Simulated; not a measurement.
**Rb on Co(0001): change of the work function**

How does one ordered layer of Rb (fcc site) change the work function of Co(0001), and what dipole does each adsorbate carry?

Main program and level: unnamed code; plane-wave DFT, PBE, built-in PAW.

Most raw output is cut from this account.

### Step 1. The structure

The cell holds 4 atoms: 4 Co. Cell: a = 2.510 Å, b = 2.510 Å, c = 24.107 Å, α = 90.0°, β = 90.0°, γ = 60.0°. Vacuum lies along c.

### Step 2. The clean slab

The bare slab comes first, as the zero from which every change is counted. The two lowest layers are held at bulk places and the upper ones relax. The dipole correction removes the false field that a one-sided slab makes across the periodic vacuum, so each face gets a flat vacuum level of its own.

input.yaml

```yaml
crystal:
  lattice:
    - [2.51, 0.0, 0.0]
    - [1.255, 2.1737237635, 0.0]
    - [0.0, 0.0, 24.10683]
  atoms:
    - { symbol: Co, position: [0.6666666667, 0.6666666667, 0.3733381784], spin: 1.7 }
    - { symbol: Co, position: [0.0, 0.0, 0.4577793928], spin: 1.7 }
    - { symbol: Co, position: [0.6666666667, 0.6666666667, 0.5422206072], spin: 1.7 }
    - { symbol: Co, position: [0.0, 0.0, 0.6266618216], spin: 1.7 }
magnetization:
  spin_polarized: true
kpoints:
  mp_grid: { grid: [14, 14, 1] }
hamiltonian:
  xc: pbe
scf:
  occupations: { method: fermi_dirac, width: 0.1 }
  convergence: { dr2_threshold: 1.0e-08 }
efield:
  axis: 3
  dipole_correction: true
  ramp_position: 0.97
  ramp_width: 0.06
relax:
  f_tol: 0.02
  max_steps: 60
  constraints: [{ sites: [0, 1] }]
output:
  write_potential: true
  write_density: true
  volumetric_format: npy
```

Run with:

```console
dft run input.yaml --threads 4 --pin off --max-ram 12288MiB --backend cpu --events-out ev --progress --plain --runs-dir out
```

The job ended after 34 s (4 threads of Arm Neoverse V2, shared host; peak memory 0.55 GiB; 2.2 min of CPU time).

Relaxation path:

```tsv
step	energy less that of the first step (eV)	largest force component (eV/Å)
1	0.0000	0.4824
2	-0.0152	0.3175
3	-0.0230	0.0621
4	-0.0233	0.0061
```

Forces are held to the 6 operations that the run works with; a distortion that breaks them can't arise in this run.

The atoms that moved most (Å):

```tsv
atom	dx	dy	dz	length
Co4	0.000	0.000	-0.078	0.078
Co3	0.000	0.000	0.011	0.011
```

The relaxed structure:

```cif
data_structure
_symmetry_space_group_name_H-M 'P 1'
_symmetry_Int_Tables_number 1
_cell_length_a 2.5100
_cell_length_b 2.5100
_cell_length_c 24.1068
_cell_angle_alpha 90.000
_cell_angle_beta 90.000
_cell_angle_gamma 60.000
_cell_volume 131.53
loop_
_atom_site_label
_atom_site_type_symbol
_atom_site_fract_x
_atom_site_fract_y
_atom_site_fract_z
_atom_site_occupancy
Co1 Co 0.66667 0.66667 0.37334 1
Co2 Co 0.00000 0.00000 0.45778 1
Co3 Co 0.66667 0.66667 0.54268 1
Co4 Co 0.00000 0.00000 0.62341 1
```

This step gave:

```yaml
energy_at_zero_smearing: -20503.1207 eV
total_moment: 6.774 μB
site_moments: 1.807, 1.747, 1.732, 1.781 μB
work_function_upper_face: 4.929 eV
work_function_lower_face: 4.991 eV
dipole_along_the_normal: 0.001869 e·Å
step_between_the_vacuum_levels: -0.06197 eV
```

Running mean over 2.03561 Å of the planar mean; the ramp of the sawtooth is left out. Table of electron's electrostatic potential energy less the Fermi level by z:

```tsv
z (Å)	electron's electrostatic potential energy less the Fermi level (eV)
3.0	4.99
3.5	4.99
4.0	4.99
4.5	4.99
5.0	4.99
5.5	4.97
6.0	4.93
6.5	4.77
7.0	4.21
7.5	1.91
8.0	-3.45
8.5	-8.57
9.0	-10.3
9.5	-10.5
10.0	-10.5
10.5	-10.5
11.0	-10.6
11.5	-10.5
12.0	-10.4
12.5	-10.5
13.0	-10.6
13.5	-11.1
14.0	-11.5
14.5	-11.2
15.0	-10.4
15.5	-8.78
16.0	-3.82
16.5	1.66
17.0	4.09
17.5	4.69
18.0	4.86
18.5	4.91
19.0	4.92
19.5	4.93
20.0	4.93
20.5	4.93
21.0	4.93
```

Site moment by atom:

```tsv
atom	site moment (μB)
Co1	1.81
Co2	1.75
Co3	1.73
Co4	1.78
```

The relaxation took 4 steps and lowered the energy by 0.023 eV; the largest force on the free atoms ends at 0.0061 eV/Å.

The work function of the upper face is 4.93 eV.

### Step 3. Adsorbate added

System of this step: Rb/Co(0001). The cell holds 17 atoms: 16 Co and 1 Rb. Cell: a = 5.020 Å, b = 5.020 Å, c = 27.360 Å, α = 90.0°, β = 90.0°, γ = 60.0°. Vacuum lies along c.

The clean slab as it ended is repeated in the plane and the adsorbate is set on one face; the cell's size fixes the coverage, and the k-mesh shrinks with it to keep the sampling density about even. Adsorbate and upper layers relax, since the dipole depends on the height.

input.yaml

```yaml
crystal:
  lattice:
    - [5.02, 0.0, 0.0]
    - [2.51, 4.347447527, 0.0]
    - [0.0, 0.0, 27.3599789109]
  atoms:
    - { symbol: Co, position: [0.3333333333, 0.3333333333, 0.328947622], spin: 1.81 }
    - { symbol: Co, position: [0.0, 0.0, 0.4033486296], spin: 1.75 }
    - { symbol: Co, position: [0.3333333333, 0.3333333333, 0.4781506991], spin: 1.73 }
    - { symbol: Co, position: [0.0, 0.0, 0.5492882311], spin: 1.78 }
    - { symbol: Co, position: [0.3333333333, 0.8333333333, 0.328947622], spin: 1.81 }
    - { symbol: Co, position: [0.0, 0.5, 0.4033486296], spin: 1.75 }
    - { symbol: Co, position: [0.3333333333, 0.8333333333, 0.4781506991], spin: 1.73 }
    - { symbol: Co, position: [0.0, 0.5, 0.5492882311], spin: 1.78 }
    - { symbol: Co, position: [0.8333333333, 0.3333333333, 0.328947622], spin: 1.81 }
    - { symbol: Co, position: [0.5, 0.0, 0.4033486296], spin: 1.75 }
    - { symbol: Co, position: [0.8333333333, 0.3333333333, 0.4781506991], spin: 1.73 }
    - { symbol: Co, position: [0.5, 0.0, 0.5492882311], spin: 1.78 }
    - { symbol: Co, position: [0.8333333333, 0.8333333333, 0.328947622], spin: 1.81 }
    - { symbol: Co, position: [0.5, 0.5, 0.4033486296], spin: 1.75 }
    - { symbol: Co, position: [0.8333333333, 0.8333333333, 0.4781506991], spin: 1.73 }
    - { symbol: Co, position: [0.5, 0.5, 0.5492882311], spin: 1.78 }
    - { symbol: Rb, position: [0.1666666667, 0.1666666667, 0.671052378] }
magnetization:
  spin_polarized: true
kpoints:
  mp_grid: { grid: [7, 7, 1] }
hamiltonian:
  xc: pbe
scf:
  occupations: { method: fermi_dirac, width: 0.1 }
  convergence: { dr2_threshold: 1.0e-08 }
efield:
  axis: 3
  dipole_correction: true
  ramp_position: 0.97
  ramp_width: 0.06
relax:
  f_tol: 0.02
  max_steps: 60
  constraints: [{ sites: [0, 1, 4, 5, 8, 9, 12, 13] }]
output:
  bader: true
  dos: { projected: true, e_range: [-8, 4] }
  write_potential: true
  write_density: true
  volumetric_format: npy
  elf: true
```

Elapsed: 7.7 min, on 4 threads; peak memory 3.4 GiB.

Step by step:

```tsv
step	energy less that of the first step (eV)	largest force component (eV/Å)
1	0.0000	0.3706
2	-0.0232	0.3250
3	-0.0699	0.0925
4	-0.0730	0.0447
5	-0.0736	0.0053
```

The run keeps the 6 symmetry operations that it works with, so distortions that break them were not tested.

The atoms that moved most (Å):

```tsv
atom	dx	dy	dz	length
Rb17	0.000	0.000	-0.330	0.330
Co16	0.000	0.000	0.037	0.037
Co8	0.000	0.010	-0.006	0.011
Co4	-0.008	-0.005	-0.006	0.011
Co12	0.008	-0.005	-0.006	0.011
Co15	0.000	0.000	-0.009	0.009
```

Numbers from this step:

```
energy at zero smearing        : -85280.7761 eV
total moment                   : 26.93 μB
work function, upper face      : 2.038 eV
work function, lower face      : 4.992 eV
dipole along the normal        : 0.3562 e·Å
step between the vacuum levels : -2.954 eV
```

Running mean over 2.03561 Å of the planar mean; the ramp of the sawtooth is left out. Electron's electrostatic potential energy less the Fermi level against z:

```tsv
z (Å)	electron's electrostatic potential energy less the Fermi level (eV)
4	4.99
5	4.99
6	4.93
7	4.21
8	-3.45
9	-10.3
10	-10.5
11	-10.6
12	-10.5
13	-10.6
14	-11.5
15	-10.4
16	-4.50
17	-0.671
18	-4.04
19	-2.09
20	1.17
21	1.78
22	1.97
23	2.02
24	2.03
```

The density of states has structure finer than the step of the table below, so its rows give means over 0.5 eV, whole bins alone (the curve runs from -8 to 1.98 eV). Peaks (eV: height): total -2.11: 61.1, -1.59: 49.1, -1.29: 52.6, -1.05: 65.1, -0.87: 72.1, -0.78: 74.4, 1.11: 48.4; up -2.86: 34.9, -2.56: 34.2, -2.44: 37.4, -2.11: 42.6, -1.62: 33.3, -1.05: 44.3, -0.87: 40.3; down -0.90: 42.6, -0.78: 43.0, -0.33: 37.2, 0.87: 39.9, 0.93: 33.2, 1.05: 43.1, 1.11: 44.7.

Table of density of states by energy, zero at the Fermi level; means over each step; values in states/eV a cell:

```tsv
energy (eV)	total	up	down
-7.5	0.938	0.476	0.462
-7.0	1.88	0.970	0.914
-6.5	2.08	1.13	0.947
-6.0	1.84	0.917	0.926
-5.5	4.03	2.37	1.66
-5.0	7.15	5.68	1.47
-4.5	15.3	12.1	3.21
-4.0	16.4	11.7	4.62
-3.5	22.0	15.1	6.94
-3.0	26.1	17.0	9.16
-2.5	37.1	25.9	11.2
-2.0	30.7	19.6	11.1
-1.5	37.5	22.1	15.3
-1.0	51.9	26.9	25.0
-0.5	25.1	6.30	18.8
0.0	15.1	3.06	12.0
0.5	21.9	3.56	18.3
1.0	30.6	3.25	27.4
1.5	9.16	3.02	6.14
```

Projected DOS per atom over height of the atomic layer and energy from the Fermi level. Layers: Co4 Co4 Co4 Co4 Rb from below.

Ten even steps from '0' (0.00 states/eV) to '9' (3.25 states/eV), each cell a mean:
```
10010
23321
45541
42242
22221
44440
99990
86681
54450
87680
65560
34430
34430
23320
12320
01110
00000
00000
00000
00000
00000
00000
```
Columns: height of the atomic layer (Å) from 9 to 18.0 (not evenly spaced); rows upwards: energy from the Fermi level (eV) from -7.96 to 1.95.

Projected DOS per atom, spin up over height of the atomic layer and energy from the Fermi level. Layers: Co4 Co4 Co4 Co4 Rb from below.

Ten even steps from '_' (0.00 states/eV) to '@' (2.03 states/eV), each cell a mean:
```
__________
________..
________..
________::
________..
....::::..
**@@@@##__
%%++++**__
**====++__
@@****@@__
##****%%__
--==----__
========__
--====--__
..--==::__
__..::..__
__________
__________
__________
__________
__________
__________
```
Columns: height of the atomic layer (Å) from 9 to 18.0 (not evenly spaced); rows upwards: energy from the Fermi level (eV) from -7.96 to 1.95.

Projected DOS per atom, spin down over height of the atomic layer and energy from the Fermi level. Layers: Co4 Co4 Co4 Co4 Rb from below.

Ten even steps from '_' (0.00 states/eV) to '@' (1.81 states/eV), each cell a mean:
```
..........
--++++==__
%%%%%%##..
##====**..
==----==__
##**++**__
@@**##@@__
**++==**..
::::::::__
==++====__
::::--::__
::--==::__
..::::..__
__......__
__....____
__________
__________
__________
__________
__________
__________
__________
```
Columns: height of the atomic layer (Å) from 9 to 18.0 (not evenly spaced); rows upwards: energy from the Fermi level (eV) from -7.96 to 1.95.

Site moment by atom:

```tsv
atom	site moment (μB)
Co1	1.81
Co2	1.74
Co3	1.72
Co4	1.73
Co5	1.81
Co6	1.74
Co7	1.72
Co8	1.73
Co9	1.81
Co10	1.74
Co11	1.72
Co12	1.73
Co13	1.81
Co14	1.74
Co15	1.72
Co16	1.77
Rb17	0.00
```

Spin density in the ca plane at fractional y = 0.000, with atoms of Co within 0.2 Å of it.

Ten even steps from '0' (0.0 e/Å³) to '9' (5.5 e/Å³), each cell a mean:
```
00000025200000000252000000000000000000000000
00000000000000000000000000000000000000000000
00000000000000000000000000000000000000000000
00000000000000000000000000000000000000000000
00000000000000000000000000000000000000000000
00000025200000000252000000000000000000000000
00000039400000000394000000000000000000000000
00000001100000000010000000000000000000000000
00000000000000000000000000000000000000000000
00000000000000000000000000000000000000000000
00000000000000000000000000000000000000000000
00000001100000000010000000000000000000000000
00000039400000000394000000000000000000000000
```
Columns run along c (16.0 Å, from fractional 0.31 to 0.90 of the cell), rows up along a (5.0 Å). Atoms in or near the plane, at fractional coordinates: Co at (0.40, 0.00), Co at (0.55, 0.00), Co at (0.40, 0.50), Co at (0.55, 0.50).

Valence density in the ca plane at fractional y = 0.000, with atoms of Co within 0.2 Å of it. It is the smooth field of the valence electrons, not physical close to the nuclei.

Ten steps, logarithmic in the rise over the least value, from '0' (0 e/Å³) to '9' (42 e/Å³), each cell a mean:
```
01111268731111113787300000000000000000000000
11111134311111111343100000000000000000000000
12211111111122211111000000000000000000000000
12211111111122211111000000000000000000000000
11111134311111111343100000000000000000000000
01111268731111113787300000000000000000000000
01111379841111113798410000000000000000000000
11111256521111112565200001110000000000000000
12211112111122111121100012221000000000000000
13311111111123211111000012332100000000000000
12211112111122111121100012221000000000000000
11111256521111112565200001110000000000000000
01111379841111113798410000000000000000000000
```
Columns run along c (16.0 Å, from fractional 0.31 to 0.90 of the cell), rows up along a (5.0 Å). Atoms in or near the plane, at fractional coordinates: Co at (0.40, 0.00), Co at (0.55, 0.00), Co at (0.40, 0.50), Co at (0.55, 0.50).

Electrostatic potential energy in the ca plane at fractional y = 0.000, with atoms of Co within 0.2 Å of it. With pseudopotentials it is smooth inside the atoms' cores, unlike the true potential.

Ten even steps from '0' (-54 eV) to '9' (7 eV), each cell a mean:
```
99999510058999995100599999999999999999999999
87889853589987898535899999999999999999999999
75579998999855799989999999999999999999999999
75579998999855799989999999999999999999999999
87889853589987898535899999999999999999999999
99999510058999995100599999999999999999999999
99999500048999995000489999999999999999999999
98899721269998997312699998888999999999999999
86689976799876899877999987557899999999999999
75579999999855799999999986347899999999999999
86689976799876899877999987557899999999999999
98899721269998997312699998888999999999999999
99999500048999995000489999999999999999999999
```
Columns run along c (16.0 Å, from fractional 0.31 to 0.90 of the cell; values clipped at the 3rd and 97th percentile), rows up along a (5.0 Å). Atoms in or near the plane, at fractional coordinates: Co at (0.40, 0.00), Co at (0.55, 0.00), Co at (0.40, 0.50), Co at (0.55, 0.50).

The relaxation took 5 steps and lowered the energy by 0.074 eV; the largest force on the free atoms ends at 0.0053 eV/Å.

By hand: a sheet of dipoles makes a step −p/(ε₀A) in the electron's potential. With e/ε₀ = 180.95 V·Å, p = 0.3562 e·Å and A = 21.82 Å², that is −180.95 × (0.3562) / 21.82 = -2.954 eV, and the two vacuum levels of the run differ by -2.954 eV.

The covered face has 2.04 eV, -2.89 eV against the clean one; the bare back face has moved by +0.00 eV, a measure of how thin the slab is.

### Step 4. Work function against coverage

This step: plane-wave DFT, PBE, built-in PAW; work function against coverage.

The runs are now put side by side.

This step gave:

- work function of the clean face: 4.929 eV
- largest change of the work function: -2.891 eV

Work function of the covered face against coverage:

```tsv
coverage (adsorbates/nm²)	work function of the covered face (eV)
0.00	4.93
4.58	2.04
```

The dipole per adsorbate comes from the change of the cell's dipole. Coverage, by row:

```tsv
coverage (1/nm²)	coverage (ML)	work function (eV)	change (eV)	dipole per adsorbate, positive end outwards (debye)	mean height of the added atoms over the highest substrate atom (Å)
4.582	0.25	2.038	-2.891	1.675	2.964
```

### Step 5. The slab at 0.25 ML, atoms frozen

This step: plane-wave DFT, PBE, built-in PAW.

To see where the charge goes, the covered slab, the bare substrate and the adsorbate layer are each run at the same frozen positions and on the same grid.

input.yaml

```yaml
crystal:
  lattice:
    - [5.02, 0.0, 0.0]
    - [2.51, 4.347447527, 0.0]
    - [0.0, 0.0, 27.3599789109]
  atoms:
    - { symbol: Co, position: [0.3333333333, 0.3333333333, 0.328947622], spin: 1.7 }
    - { symbol: Co, position: [0.0, 0.0, 0.4033486296], spin: 1.7 }
    - { symbol: Co, position: [0.3338035511, 0.3338035511, 0.4782056081], spin: 1.7 }
    - { symbol: Co, position: [-0.0010926171, -0.0010926171, 0.549064503], spin: 1.7 }
    - { symbol: Co, position: [0.3333333333, 0.8333333333, 0.328947622], spin: 1.7 }
    - { symbol: Co, position: [0.0, 0.5, 0.4033486296], spin: 1.7 }
    - { symbol: Co, position: [0.3338035511, 0.8323928979, 0.4782056081], spin: 1.7 }
    - { symbol: Co, position: [-0.0010926171, 0.5021852342, 0.549064503], spin: 1.7 }
    - { symbol: Co, position: [0.8333333333, 0.3333333333, 0.328947622], spin: 1.7 }
    - { symbol: Co, position: [0.5, 0.0, 0.4033486296], spin: 1.7 }
    - { symbol: Co, position: [0.8323928979, 0.3338035511, 0.4782056081], spin: 1.7 }
    - { symbol: Co, position: [0.5021852342, -0.0010926171, 0.549064503], spin: 1.7 }
    - { symbol: Co, position: [0.8333333333, 0.8333333333, 0.328947622], spin: 1.7 }
    - { symbol: Co, position: [0.5, 0.5, 0.4033486296], spin: 1.7 }
    - { symbol: Co, position: [0.8333333333, 0.8333333333, 0.477814603], spin: 1.7 }
    - { symbol: Co, position: [0.5, 0.5, 0.5506443296], spin: 1.7 }
    - { symbol: Rb, position: [0.1666666667, 0.1666666667, 0.6589778339] }
magnetization:
  spin_polarized: true
kpoints:
  mp_grid: { grid: [7, 7, 1] }
hamiltonian:
  xc: pbe
scf:
  occupations: { method: fermi_dirac, width: 0.1 }
  convergence: { dr2_threshold: 1.0e-08 }
efield:
  axis: 3
  dipole_correction: true
  ramp_position: 0.97
  ramp_width: 0.06
output:
  write_potential: true
  write_density: true
  volumetric_format: npy
```

Run time: 2.1 min. Hardware: 4 threads; peak memory 3.3 GiB.

This step gave:

```yaml
work_function_upper_face: 2.040 eV
work_function_lower_face: 4.991 eV
dipole_along_the_normal: 0.3560 e·Å
step_between_the_vacuum_levels: -2.952 eV
```

The work function of the upper face is 2.04 eV.

### Step 6. The substrate of the 0.25 ML cell alone

System of this step: Rb/Co(0001), substrate alone, atoms held. The cell holds 16 atoms: 16 Co. Its edges and angles: a = 5.020 Å, b = 5.020 Å, c = 27.360 Å, α = 90.0°, β = 90.0°, γ = 60.0°. Vacuum lies along c.

The second part, atoms unmoved.

input.yaml, the sections that differ from step 5:

```yaml
crystal:
  lattice:
    - [5.02, 0.0, 0.0]
    - [2.51, 4.347447527, 0.0]
    - [0.0, 0.0, 27.3599789109]
  atoms:
    - { symbol: Co, position: [0.3333333333, 0.3333333333, 0.328947622], spin: 1.81 }
    - { symbol: Co, position: [0.0, 0.0, 0.4033486296], spin: 1.74 }
    - { symbol: Co, position: [0.3338035511, 0.3338035511, 0.4782056081], spin: 1.72 }
    - { symbol: Co, position: [-0.0010926171, -0.0010926171, 0.549064503], spin: 1.73 }
    - { symbol: Co, position: [0.3333333333, 0.8333333333, 0.328947622], spin: 1.81 }
    - { symbol: Co, position: [0.0, 0.5, 0.4033486296], spin: 1.74 }
    - { symbol: Co, position: [0.3338035511, 0.8323928979, 0.4782056081], spin: 1.72 }
    - { symbol: Co, position: [-0.0010926171, 0.5021852342, 0.549064503], spin: 1.73 }
    - { symbol: Co, position: [0.8333333333, 0.3333333333, 0.328947622], spin: 1.81 }
    - { symbol: Co, position: [0.5, 0.0, 0.4033486296], spin: 1.74 }
    - { symbol: Co, position: [0.8323928979, 0.3338035511, 0.4782056081], spin: 1.72 }
    - { symbol: Co, position: [0.5021852342, -0.0010926171, 0.549064503], spin: 1.73 }
    - { symbol: Co, position: [0.8333333333, 0.8333333333, 0.328947622], spin: 1.81 }
    - { symbol: Co, position: [0.5, 0.5, 0.4033486296], spin: 1.74 }
    - { symbol: Co, position: [0.8333333333, 0.8333333333, 0.477814603], spin: 1.72 }
    - { symbol: Co, position: [0.5, 0.5, 0.5506443296], spin: 1.77 }
# magnetization, kpoints, hamiltonian, scf, efield, output: as in step 5
```

Run time: 1.8 min. Hardware: 4 threads; peak memory 3.3 GiB; 7 min of CPU time.

This step gave:

| Property | Result |
| --- | --- |
| energy at zero smearing | -82012.4746 eV |
| total moment | 27.10 μB |
| work function, upper face | 4.932 eV |
| work function, lower face | 4.990 eV |
| dipole along the normal | 0.006925 e·Å |
| step between the vacuum levels | -0.05740 eV |

Site moment by atom:

```tsv
atom	site moment (μB)
Co1	1.81
Co2	1.75
Co3	1.74
Co4	1.78
Co5	1.81
Co6	1.75
Co7	1.74
Co8	1.78
Co9	1.81
Co10	1.75
Co11	1.74
Co12	1.78
Co13	1.81
Co14	1.75
Co15	1.72
Co16	1.79
```

The work function of the upper face is 4.93 eV.

### Step 7. The adsorbate layer of the 0.25 ML cell alone

System of this step: Rb/Co(0001), adsorbate layer alone, atoms held. The cell holds 1 atom: 1 Rb. Cell: a = 5.020 Å, b = 5.020 Å, c = 27.360 Å, α = 90.0°, β = 90.0°, γ = 60.0°. Vacuum lies along c.

The third part; a free layer of atoms may carry a moment, so spin is on.

input.yaml, the sections that differ from step 6:

```yaml
crystal:
  lattice:
    - [5.02, 0.0, 0.0]
    - [2.51, 4.347447527, 0.0]
    - [0.0, 0.0, 27.3599789109]
  atoms:
    - { symbol: Rb, position: [0.1666666667, 0.1666666667, 0.6589778339], spin: 1.0 }
# magnetization, kpoints, hamiltonian, scf, efield, output: as in step 6
```

The job ended after 4.2 s (4 threads; peak memory 0.72 GiB).

Numbers from this step:

```
energy at zero smearing   : -3267.1321 eV
work function, upper face : 2.291 eV
dipole along the normal   : 9.06e-6 e·Å
```

At this spacing and smearing the free layer keeps no moment.

[end of part 1 of 2]

[Logs are printed without paths, hosts, clocks, repeated set-up lines and the standing remarks that a program may print on its own settings, such as how far it seeks lower states.]

[Hosts, paths, dates, database ids (printed as entryN), source tags and the programs' standing remarks are cut or masked in the printed files.]

[Maps of the electrostatic potential energy from the program leave out the sawtooth potential of an applied field or a dipole correction, so their vacuum need not be flat; planar profiles and work functions include it.]

[The density of states shown here was stored with 400 of the rows of the run's finer table, so its peaks can read low, often by over a quarter, or be missed, and its means over a window can be off by a tenth or more.]
